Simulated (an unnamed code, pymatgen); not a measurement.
## From a powder pattern to the unit cell

The list is the powder pattern of one crystalline phase, taken with Cu Kα (mean) X-rays, λ = 1.54184 Å. It contains Cd, Zn, S and O.

The pattern is calculated, not measured: kinematic powder X-ray diffraction, neutral independent atoms without anomalous dispersion, Lorentz-polarisation factor of an unpolarised beam without monochromator (pymatgen; no thermal factor). In this Laue class inequivalent planes fall at the same angle; a line is named by one strong member, which may differ between radiations. Listed are all lines between 10° and 50°.

| 2θ (°) | d (Å) | I |
| --- | --- | --- |
| 10.169 | 8.6990 | 9.7 |
| 28.914 | 3.0879 | 4.1 |
| 30.724 | 2.9100 | 45.0 |
| 30.837 | 2.8997 | 12.8 |
| 35.658 | 2.5179 | 100.0 |
| 41.524 | 2.1747 | 3.2 |
| 42.779 | 2.1138 | 4.3 |

**Task.** Index the lines, give the cell and say what the absences tell of the space group.

The lines index on hexagonal axes, where 1/d² = 4(h² + hk + k²)/(3a²) + l²/c². Least squares over the listed lines gives 4/(3a²) = 0.104872 and 1/c² = 0.013215 Å⁻².

| 2θ (°) | 1/d² obs | hkl | 1/d² calc |
| --- | --- | --- | --- |
| 10.169 | 0.01322 | 001 | 0.01321 |
| 28.914 | 0.10487 | 100 | 0.10487 |
| 30.724 | 0.11809 | 101 | 0.11809 |
| 30.837 | 0.11894 | 003 | 0.11893 |
| 35.658 | 0.15773 | 012 | 0.15773 |
| 41.524 | 0.21144 | 004 | 0.21144 |
| 42.779 | 0.22380 | 013 | 0.22381 |

Cell: a = 3.5657 Å, c = 8.6990 Å; volume 95.8 Å³.

In the true structure no condition holds for general hkl: the lattice is primitive. The space group sets no further condition on zones or rows. Absences alone leave P3, P-3, P312, P321, P3m1, P31m, P-31m, P-3m1, P6, P-6, P6/m, P622, P6mm, P-6m2, P-62m and P6/mmm; intensities must choose among them.

The lines alone don't give the cell's content. In the model, 1 formula unit of ZnCd2S2O fills the cell, 16.0 Å³ a site, density 6.42 g/cm³.

The pattern was computed from this structure, ZnCd2S2O, P-3m1 (no. 164):

| site | atom | x | y | z |
| --- | --- | --- | --- | --- |
| 2d | Cd | 2/3 | 1/3 | 0.8544 |
| 1b | Zn | 0 | 0 | 1/2 |
| 2d | S | 2/3 | 1/3 | 0.3380 |
| 1a | O | 0 | 0 | 0 |

A made-up structure: cell and coordinates come from a PBEsol relaxation of a made-up starting structure.

Run times and hardware (ZnCd2S2O), all on 4 threads of Intel Xeon at 2.60GHz (Ice Lake), shared host:

| program | run | level | atoms | k-mesh | cutoff | wall time |
| --- | --- | --- | --- | --- | --- | --- |
| pymatgen | X-ray powder pattern | – | – | – | – | 1.5 s |
| unnamed code | cell relaxation | PBEsol | 6 | 8×8×3 | 420 eV | 21 s |

[A formula made up here can match a known compound.]
